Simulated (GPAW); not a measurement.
Computed results, one entry a study.

**TaSi2P4 monolayer: simulated STM images**

The cell holds 7 atoms: 4 P, 2 Si and 1 Ta. Cell: a = 3.537 Å, b = 3.537 Å, c = 25.494 Å, α = 90.0°, β = 90.0°, γ = 120.0°. Vacuum lies along c.

```xyz
7
Lattice="3.5371 0.0000 0.0000 -1.7686 3.0632 0.0000 0.0000 0.0000 25.4935" Properties=species:S:1:pos:R:3
P     0.0000    0.0000    8.0000
Si    0.0000    2.0422    9.0059
P     0.0000    2.0422   11.2733
Ta    0.0000    0.0000   12.7467
P     0.0000    2.0422   14.2201
Si    0.0000    2.0422   16.4875
P     0.0000    0.0000   17.4935
```

- method: GPAW, PAW setups; slab in vacuum (and 1 further level or step)
- program: GPAW 26.7.0
- settings of one run: mode pw, cutoff 400 eV, PBE, k mesh (9, 9), fermi-dirac smearing, smearing width 0.05 eV, nbands 200, dipole on, probe 5.8 Å, height 3 Å, vac 8 Å, STM (-1.5, 2) V, collinear spin, starting moments 0 0 0 1 0 0 0 μB
- cost: 2 runs, 58 min in all on 1 thread of Arm Neoverse V1, shared host (the runs of this entry)
- notes: One magnetic start was tried; another order may lie lower. The layer’s cell and atoms come from the relaxation; spin-orbit coupling and temperature are left out.
- work function, both faces: 5.38 eV
- dipole along the normal: -1.8e-4 e Å
- corrugation at -1.5 V: 0.419 Å
- corrugation at 2 V: 0.127 Å

The corrugation at constant current is largest at -1.5 V, where the tip height varies by 0.42 Å over the cell. Negative sample bias images filled states, positive bias empty ones. The images are of Tersoff-Hamann type: an s-wave tip, no tip-sample forces, heights closer than in a microscope.

[Logs are printed without paths, hosts, clocks, repeated set-up lines and the standing remarks that a program may print on its own settings, such as how far it seeks lower states.]

[Hosts, paths, dates, database ids (printed as entryN), source tags and the programs' standing remarks are cut or masked in the printed files.]
